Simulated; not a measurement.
## Converging the field response of a BaF2 (111) film

Which settings does the induced dipole of a BaF2 (111) film need, and which can be cut?

Main program and level: unnamed code; plane-wave DFT, PBE, built-in PAW, in the first sound run; inputs show where later runs differ.

This is a report of a sequence of runs, with most program output left out.

## Step 1: The starting structure

The cell holds 9 atoms: 6 F and 3 Ba. Cell: a = 4.384 Å, b = 4.384 Å, c = 26.949 Å, α = 90.0°, β = 90.0°, γ = 120.0°. It derives from BaF2 (fluorite BaF2). Vacuum lies along c.

## Step 2: Run, setting first choice

The first choice: the default cutoff of 420 eV, a 6×6×1 mesh, 18 Å of vacuum, 0.1 V/Å and a tight threshold. Each later run changes one input against this one; other functionals and files bring their own cutoffs.

The input, input.yaml:

```yaml
crystal:
  lattice:
    - [4.38406204, 0.0, 0.0]
    - [-2.19203102, 3.7967091, 0.0]
    - [0.0, 0.0, 26.9489291724]
  atoms:
    - { symbol: F, position: [0.66666667, 0.33333333, 0.3339650322] }
    - { symbol: Ba, position: [0.33333333, 0.66666667, 0.3671720258] }
    - { symbol: F, position: [0.0, 0.0, 0.4003790193] }
    - { symbol: F, position: [0.33333333, 0.66666667, 0.4667930064] }
    - { symbol: Ba, position: [0.0, 0.0, 0.5] }
    - { symbol: F, position: [0.66666667, 0.33333333, 0.5332069936] }
    - { symbol: F, position: [0.0, 0.0, 0.5996209807] }
    - { symbol: Ba, position: [0.66666667, 0.33333333, 0.6328279742] }
    - { symbol: F, position: [0.33333333, 0.66666667, 0.6660349678] }
kpoints:
  mp_grid: { grid: [6, 6, 1] }
hamiltonian:
  xc: pbe
scf:
  occupations: { method: fixed }
  convergence: { dr2_threshold: 1.0e-10 }
efield:
  axis: 3
  dipole_correction: true
  ramp_position: 0.97
  ramp_width: 0.06
  amplitude: 0.1
output:
  write_potential: true
  write_density: true
  volumetric_format: npy
```

Command:

```bash
dft run input.yaml --threads 2 --pin off --max-ram 3072MiB --backend cpu --events-out ev --progress --plain --runs-dir out
```

Wall time 19 s (2 threads of Arm Neoverse N1, shared host); peak memory 0.61 GiB; 37 s of CPU time.

This step gave:

| Item | Value |
| --- | --- |
| gap on the k-mesh | 5.908 eV |
| dipole along the normal | 0.05785 e·Å |
| equivalent conductor thickness p/(ε₀AE) | 6.289 Å |

Running mean over 3.58 Å of the planar mean, with the applied field; the ramp of the sawtooth is left out. The electron's electrostatic potential energy less the highest filled level by z:

| z (Å) | electron's electrostatic potential energy less the highest filled level (eV) |
| --- | --- |
| 4 | 6.73 |
| 5 | 6.83 |
| 6 | 6.91 |
| 7 | 6.47 |
| 8 | 3.90 |
| 9 | 1.07 |
| 10 | 0.157 |
| 11 | 0.118 |
| 12 | 0.105 |
| 13 | 0.127 |
| 14 | 0.169 |
| 15 | 0.234 |
| 16 | 0.332 |
| 17 | 0.460 |
| 18 | 1.59 |
| 19 | 4.57 |
| 20 | 7.23 |
| 21 | 7.78 |
| 22 | 7.90 |
| 23 | 8.00 |

The dipole corresponds to a conductor 6.289 Å thick.

## Step 3: Run, box 26.9 Å

input.yaml: that of step 2 with these lines changed.

```diff
@@ -28,2 +28,4 @@
   amplitude: 0.1
+basis:
+  ecutwfc: "250 eV"
 output:
```

Run time: 7.5 s. Hardware: 2 threads; peak memory 0.41 GiB; 15 s of CPU time.

The dipole corresponds to a conductor 6.258 Å thick, -0.50 % from the first choice, at 0.40 times its CPU time.

## Step 4: Single point, box 26.9 Å

input.yaml: that of step 3 with these lines changed.

```diff
@@ -29,3 +29,3 @@
 basis:
-  ecutwfc: "250 eV"
+  ecutwfc: "330 eV"
 output:
```

It took 12 s on 2 threads; peak memory 0.49 GiB; 23 s of CPU time.

The dipole corresponds to a conductor 6.283 Å thick, -0.09 % from the first choice, at 0.63 times its CPU time.

## Step 5: Run, box 26.9 Å (run 2)

input.yaml: that of step 4 with these lines changed.

```diff
@@ -29,3 +29,3 @@
 basis:
-  ecutwfc: "330 eV"
+  ecutwfc: "600 eV"
 output:
```

Elapsed: 30 s, on 2 threads; peak memory 0.88 GiB; 58 s of CPU time.

The dipole corresponds to a conductor 6.289 Å thick, +0.01 % from the first choice, at 1.6 times its CPU time.

## Step 6: Run, box 26.9 Å (run 3)

input.yaml: that of step 5 with these lines changed.

```diff
@@ -16,3 +16,3 @@
 kpoints:
-  mp_grid: { grid: [6, 6, 1] }
+  mp_grid: { grid: [1, 1, 1] }
 hamiltonian:
@@ -28,4 +28,2 @@
   amplitude: 0.1
-basis:
-  ecutwfc: "600 eV"
 output:
```

Elapsed: 2.6 s, on 2 threads; peak memory 0.4 GiB; 4.9 s of CPU time.

The dipole corresponds to a conductor 6.392 Å thick, +1.63 % from the first choice, at 0.13 times its CPU time.

## Step 7: Run, box 26.9 Å (run 4)

input.yaml: that of step 6 with these lines changed.

```diff
@@ -16,3 +16,3 @@
 kpoints:
-  mp_grid: { grid: [1, 1, 1] }
+  mp_grid: { grid: [2, 2, 1] }
 hamiltonian:
```

Wall time 4 s (2 threads); peak memory 0.52 GiB.

The dipole corresponds to a conductor 6.281 Å thick, -0.12 % from the first choice, at 0.21 times its CPU time.

## Step 8: Single point, box 26.9 Å (run 2)

input.yaml: that of step 7 with these lines changed.

```diff
@@ -16,3 +16,3 @@
 kpoints:
-  mp_grid: { grid: [2, 2, 1] }
+  mp_grid: { grid: [3, 3, 1] }
 hamiltonian:
```

Wall time 8.7 s (2 threads); peak memory 0.53 GiB.

The dipole corresponds to a conductor 6.288 Å thick, -0.01 % from the first choice, at 0.46 times its CPU time.

## Step 9: Run, box 26.9 Å (run 5)

input.yaml: that of step 8 with these lines changed.

```diff
@@ -16,3 +16,3 @@
 kpoints:
-  mp_grid: { grid: [3, 3, 1] }
+  mp_grid: { grid: [12, 12, 1] }
 hamiltonian:
```

Run time: 54 s. Hardware: 2 threads; peak memory 0.78 GiB.

The dipole corresponds to a conductor 6.289 Å thick, -0.00 % from the first choice, at 2.9 times its CPU time.

## Step 10: Single point, box 18.9 Å

The cell differs from the one that the last finished run ended in (c 26.949 → 18.949 Å).

input.yaml, the sections that differ from step 9:

```yaml
crystal:
  lattice:
    - [4.38406204, 0.0, 0.0]
    - [-2.19203102, 3.7967091, 0.0]
    - [0.0, 0.0, 18.9489291724]
  atoms:
    - { symbol: F, position: [0.66666667, 0.33333333, 0.2638671534] }
    - { symbol: Ba, position: [0.33333333, 0.66666667, 0.3110937227] }
    - { symbol: F, position: [0.0, 0.0, 0.358320292] }
    - { symbol: F, position: [0.33333333, 0.66666667, 0.4527734307] }
    - { symbol: Ba, position: [0.0, 0.0, 0.5] }
    - { symbol: F, position: [0.66666667, 0.33333333, 0.5472265693] }
    - { symbol: F, position: [0.0, 0.0, 0.641679708] }
    - { symbol: Ba, position: [0.66666667, 0.33333333, 0.6889062773] }
    - { symbol: F, position: [0.33333333, 0.66666667, 0.7361328466] }
kpoints:
  mp_grid: { grid: [6, 6, 1] }
# hamiltonian, scf, efield, output: as in step 9
```

The job ended after 13 s (2 threads; peak memory 0.49 GiB).

The dipole corresponds to a conductor 6.288 Å thick, -0.01 % from the first choice, at 0.68 times its CPU time.

## Step 11: Run, box 22.9 Å

The cell differs from the one that the last finished run ended in (c 18.949 → 22.949 Å).

input.yaml, the sections that differ from step 10:

```yaml
crystal:
  lattice:
    - [4.38406204, 0.0, 0.0]
    - [-2.19203102, 3.7967091, 0.0]
    - [0.0, 0.0, 22.9489291724]
  atoms:
    - { symbol: F, position: [0.66666667, 0.33333333, 0.3050251255] }
    - { symbol: Ba, position: [0.33333333, 0.66666667, 0.3440201004] }
    - { symbol: F, position: [0.0, 0.0, 0.3830150753] }
    - { symbol: F, position: [0.33333333, 0.66666667, 0.4610050251] }
    - { symbol: Ba, position: [0.0, 0.0, 0.5] }
    - { symbol: F, position: [0.66666667, 0.33333333, 0.5389949749] }
    - { symbol: F, position: [0.0, 0.0, 0.6169849247] }
    - { symbol: Ba, position: [0.66666667, 0.33333333, 0.6559798996] }
    - { symbol: F, position: [0.33333333, 0.66666667, 0.6949748745] }
# kpoints, hamiltonian, scf, efield, output: as in step 10
```

The job ended after 15 s (2 threads; peak memory 0.55 GiB).

The dipole corresponds to a conductor 6.289 Å thick, +0.00 % from the first choice, at 0.82 times its CPU time.

## Step 12: Run, box 34.9 Å

The cell differs from the one that the last finished run ended in (c 22.949 → 34.949 Å).

input.yaml, the sections that differ from step 11:

```yaml
crystal:
  lattice:
    - [4.38406204, 0.0, 0.0]
    - [-2.19203102, 3.7967091, 0.0]
    - [0.0, 0.0, 34.9489291724]
  atoms:
    - { symbol: F, position: [0.66666667, 0.33333333, 0.3719713395] }
    - { symbol: Ba, position: [0.33333333, 0.66666667, 0.3975770716] }
    - { symbol: F, position: [0.0, 0.0, 0.4231828037] }
    - { symbol: F, position: [0.33333333, 0.66666667, 0.4743942679] }
    - { symbol: Ba, position: [0.0, 0.0, 0.5] }
    - { symbol: F, position: [0.66666667, 0.33333333, 0.5256057321] }
    - { symbol: F, position: [0.0, 0.0, 0.5768171963] }
    - { symbol: Ba, position: [0.66666667, 0.33333333, 0.6024229284] }
    - { symbol: F, position: [0.33333333, 0.66666667, 0.6280286605] }
# kpoints, hamiltonian, scf, efield, output: as in step 11
```

It took 24 s on 2 threads; peak memory 0.71 GiB.

The dipole corresponds to a conductor 6.288 Å thick, -0.01 % from the first choice, at 1.3 times its CPU time.

## Step 13: Run, box 26.9 Å (run 6)

input.yaml, the sections that differ from step 12:

```yaml
crystal:
  lattice:
    - [4.38406204, 0.0, 0.0]
    - [-2.19203102, 3.7967091, 0.0]
    - [0.0, 0.0, 26.9489291724]
  atoms:
    - { symbol: F, position: [0.66666667, 0.33333333, 0.3339650322] }
    - { symbol: Ba, position: [0.33333333, 0.66666667, 0.3671720258] }
    - { symbol: F, position: [0.0, 0.0, 0.4003790193] }
    - { symbol: F, position: [0.33333333, 0.66666667, 0.4667930064] }
    - { symbol: Ba, position: [0.0, 0.0, 0.5] }
    - { symbol: F, position: [0.66666667, 0.33333333, 0.5332069936] }
    - { symbol: F, position: [0.0, 0.0, 0.5996209807] }
    - { symbol: Ba, position: [0.66666667, 0.33333333, 0.6328279742] }
    - { symbol: F, position: [0.33333333, 0.66666667, 0.6660349678] }
efield:
  axis: 3
  dipole_correction: true
  ramp_position: 0.97
  ramp_width: 0.06
  amplitude: 0.005
# kpoints, hamiltonian, scf, output: as in step 12
```

It took 19 s on 2 threads; peak memory 0.6 GiB; 36 s of CPU time.

The dipole corresponds to a conductor 6.289 Å thick, -0.00 % from the first choice, at 0.99 times its CPU time.

## Step 14: Run, box 26.9 Å (run 7)

input.yaml: that of step 13 with these lines changed.

```diff
@@ -27,3 +27,3 @@
   ramp_width: 0.06
-  amplitude: 0.005
+  amplitude: 0.03
 output:
```

Elapsed: 19 s, on 2 threads; peak memory 0.61 GiB; 37 s of CPU time.

The dipole corresponds to a conductor 6.288 Å thick, -0.00 % from the first choice, at 1.00 times its CPU time.

## Step 15: Run, box 26.9 Å (run 8)

input.yaml: that of step 14 with these lines changed.

```diff
@@ -27,3 +27,3 @@
   ramp_width: 0.06
-  amplitude: 0.03
+  amplitude: 0.3
 output:
```

Run time: 20 s. Hardware: 2 threads; peak memory 0.61 GiB.

The dipole corresponds to a conductor 6.291 Å thick, +0.04 % from the first choice, at 1.1 times its CPU time.

## Step 16: Run, box 26.9 Å (run 9)

input.yaml: that of step 15 with these lines changed.

```diff
@@ -21,3 +21,3 @@
   occupations: { method: fixed }
-  convergence: { dr2_threshold: 1.0e-10 }
+  convergence: { dr2_threshold: 0.0001 }
 efield:
@@ -27,3 +27,3 @@
   ramp_width: 0.06
-  amplitude: 0.3
+  amplitude: 0.1
 output:
```

The job ended after 18 s (2 threads; peak memory 0.6 GiB).

The dipole corresponds to a conductor 6.279 Å thick, -0.15 % from the first choice, at 0.95 times its CPU time.

## Step 17: Run, box 26.9 Å (run 10)

input.yaml: that of step 16 with these lines changed.

```diff
@@ -21,3 +21,3 @@
   occupations: { method: fixed }
-  convergence: { dr2_threshold: 0.0001 }
+  convergence: { dr2_threshold: 1.0e-06 }
 efield:
```

It took 18 s on 2 threads; peak memory 0.6 GiB; 36 s of CPU time.

The dipole corresponds to a conductor 6.287 Å thick, -0.03 % from the first choice, at 0.98 times its CPU time.

## Step 18: Single point, box 26.9 Å (run 3)

input.yaml: that of step 17 with these lines changed.

```diff
@@ -21,3 +21,3 @@
   occupations: { method: fixed }
-  convergence: { dr2_threshold: 1.0e-06 }
+  convergence: { dr2_threshold: 1.0e-08 }
 efield:
```

Elapsed: 19 s, on 2 threads; peak memory 0.6 GiB; 36 s of CPU time.

The dipole corresponds to a conductor 6.289 Å thick, -0.00 % from the first choice, at 0.99 times its CPU time.

## Step 19: Run, box 26.9 Å (run 11)

This step: plane-wave DFT, LDA, built-in PAW.

input.yaml: that of step 18 with these lines changed.

```diff
@@ -18,6 +18,6 @@
 hamiltonian:
-  xc: pbe
+  xc: lda
 scf:
   occupations: { method: fixed }
-  convergence: { dr2_threshold: 1.0e-08 }
+  convergence: { dr2_threshold: 1.0e-10 }
 efield:
```

It took 19 s on 2 threads; peak memory 0.59 GiB.

The dipole corresponds to a conductor 6.326 Å thick, +0.59 % from the first choice, at 1.00 times its CPU time.

## Step 20: Run, box 26.9 Å (run 12)

This step: plane-wave DFT, r2SCAN, built-in PAW.

input.yaml: that of step 19 with these lines changed.

```diff
@@ -18,3 +18,3 @@
 hamiltonian:
-  xc: lda
+  xc: r2scan
 scf:
```

Run time: 46 s. Hardware: 2 threads; peak memory 1.3 GiB.

The dipole corresponds to a conductor 6.083 Å thick, -3.28 % from the first choice, at 2.5 times its CPU time.

## Step 21: Run, box 26.9 Å (run 13)

This step: plane-wave DFT, PBE, norm-conserving.

input.yaml: that of step 20 with these lines changed.

```diff
@@ -18,3 +18,4 @@
 hamiltonian:
-  xc: r2scan
+  xc: pbe
+  pseudopotentials: { kind: nc }
 scf:
```

It took 1.9 min on 2 threads; peak memory 2.1 GiB; 3.7 min of CPU time.

The dipole corresponds to a conductor 6.288 Å thick, -0.02 % from the first choice, at 6.1 times its CPU time.

## Step 22: Single point, box 26.9 Å (run 4)

This step: plane-wave DFT, PBE, JTH PAW.

input.yaml: that of step 21 with these lines changed.

```diff
@@ -19,3 +19,3 @@
   xc: pbe
-  pseudopotentials: { kind: nc }
+  pseudopotentials: { kind: paw, source: jth }
 scf:
```

Run time: 1.9 min. Hardware: 2 threads; peak memory 2.5 GiB.

The dipole corresponds to a conductor 6.279 Å thick, -0.16 % from the first choice, at 6.1 times its CPU time.

## Step 23: Side by side

Times are for 2 threads of Arm Neoverse N1, shared host. Results by setting:

| no. | setting | equivalent conductor thickness p/(ε₀AE) (Å) | time | memory (GiB) |
| --- | --- | --- | --- | --- |
| 1 | first choice | 6.289 | 19 s | 0.61 |
| 2 | cutoff 250 eV | 6.258 | 7.5 s | 0.41 |
| 3 | cutoff 330 eV | 6.283 | 12 s | 0.49 |
| 4 | cutoff 600 eV | 6.289 | 30 s | 0.88 |
| 5 | mesh 1x1 | 6.392 | 2.6 s | 0.40 |
| 6 | mesh 2x2 | 6.281 | 4 s | 0.52 |
| 7 | mesh 3x3 | 6.288 | 8.7 s | 0.53 |
| 8 | mesh 12x12 | 6.289 | 54 s | 0.78 |
| 9 | vacuum 10 Å | 6.288 | 13 s | 0.49 |
| 10 | vacuum 14 Å | 6.289 | 15 s | 0.55 |
| 11 | vacuum 26 Å | 6.288 | 24 s | 0.71 |
| 12 | field 0.005 V/Å | 6.289 | 19 s | 0.60 |
| 13 | field 0.03 V/Å | 6.288 | 19 s | 0.61 |
| 14 | field 0.3 V/Å | 6.291 | 20 s | 0.61 |
| 15 | SCF threshold 1e-04 eV | 6.279 | 18 s | 0.60 |
| 16 | SCF threshold 1e-06 eV | 6.287 | 18 s | 0.60 |
| 17 | SCF threshold 1e-08 eV | 6.289 | 19 s | 0.60 |
| 18 | LDA, built-in PAW (420 eV) | 6.326 | 19 s | 0.59 |
| 19 | r2SCAN, built-in PAW (500 eV) | 6.083 | 46 s | 1.3 |
| 20 | PBE, norm-conserving (1320 eV) | 6.288 | 1.9 min | 2.1 |
| 21 | PBE, JTH PAW (1500 eV) | 6.279 | 1.9 min | 2.5 |

## Step 24: Results

| Property | Result |
| --- | --- |
| equivalent conductor thickness, first choice | 6.289 Å |
| equivalent conductor thickness, cutoff 600 eV | 6.289 Å |
| equivalent conductor thickness, mesh 1x1 | 6.392 Å |
| equivalent conductor thickness, vacuum 26 Å | 6.288 Å |
| equivalent conductor thickness, LDA, built-in PAW (420 eV) | 6.326 Å |
| equivalent conductor thickness, r2SCAN, built-in PAW (500 eV) | 6.083 Å |

What this shows: The first choice gives 6.29 Å. Numerical settings off by more than 1 % against it: mesh 1x1 (+1.6 %). The cheapest single change that stays within 0.5 % is mesh 2x2, at 21 % of the CPU time. Functionals and files move it by +0.6 % (LDA, built-in PAW (420 eV)), -3.3 % (r2SCAN, built-in PAW (500 eV)), under 0.1 % (PBE, norm-conserving (1320 eV)) and -0.2 % (PBE, JTH PAW (1500 eV)). The film is symmetric and its atoms are held, so the dipole is the electronic response to the field alone. Times of a few seconds on a shared host rank the settings only roughly. In 1 run of the series (cutoff 250 eV) the program warns that electrons reach the sawtooth's ramp, which makes dipole and work function less sure.

[Logs are printed without paths, hosts, clocks, repeated set-up lines and the standing remarks that a program may print on its own settings, such as how far it seeks lower states.]

[Hosts, paths, dates, database ids (printed as entryN), source tags and the programs' standing remarks are cut or masked in the printed files.]

[Maps of the electrostatic potential energy from the program leave out the sawtooth potential of an applied field or a dipole correction, so their vacuum need not be flat; planar profiles and work functions include it.]
